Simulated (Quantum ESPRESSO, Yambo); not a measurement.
Planning a run of Quantum ESPRESSO 7.5 on BiTeI (1T monolayer (Janus)). The input:

```
&control
  calculation = 'scf'
  prefix = 'x'
  outdir = 'o'
  pseudo_dir = 'pseudo'
/
&system
  ibrav = 0
  nat = 3
  ntyp = 3
  ecutwfc = 88.0
  nbnd = 41
  force_symmorphic = .true.
/
&electrons
  conv_thr = 1e-10
  electron_maxstep = 80
  mixing_beta = 0.5
/
ATOMIC_SPECIES
  Bi 208.98 Bi.upf
  Te 127.6 Te.upf
  I 126.9 I.upf
CELL_PARAMETERS angstrom
  4.4266797409 0.0000000003 0.0000000000
  -2.2133398707 3.8336171099 0.0000000000
  0.0000000000 0.0000000000 16.0000000000
ATOMIC_POSITIONS crystal
  Bi 0.0000000000 0.0000000000 0.5075591276
  Te 0.3333333333 0.6666666667 0.6141496707
  I 0.6666666667 0.3333333333 0.3782912017
K_POINTS automatic
  9 9 1 0 0 0
```

```sh
OMP_NUM_THREADS=1 mpirun -n 8 pw.x -nk 8 -in pw.in > pw.out
```

**Question.** How long will it take on 8 MPI ranks of Arm Neoverse V1, shared host, and how much memory?

It took 64 s; on shared hardware allow 32 s to 2.1 min. Peak host memory was 2.1 GiB.

[Paths, hosts, dates, memory and timing lines, banners, echoed tables and standing remarks are left out of the program output.]

[Logs are printed without paths, hosts, clocks, repeated set-up lines and the standing remarks that a program may print on its own settings, such as how far it seeks lower states.]

[Runs of the session that timed out or met a known fault of the program may be left out.]

[Hosts, paths, dates, database ids (printed as entryN), source tags and the programs' standing remarks are cut or masked in the printed files.]
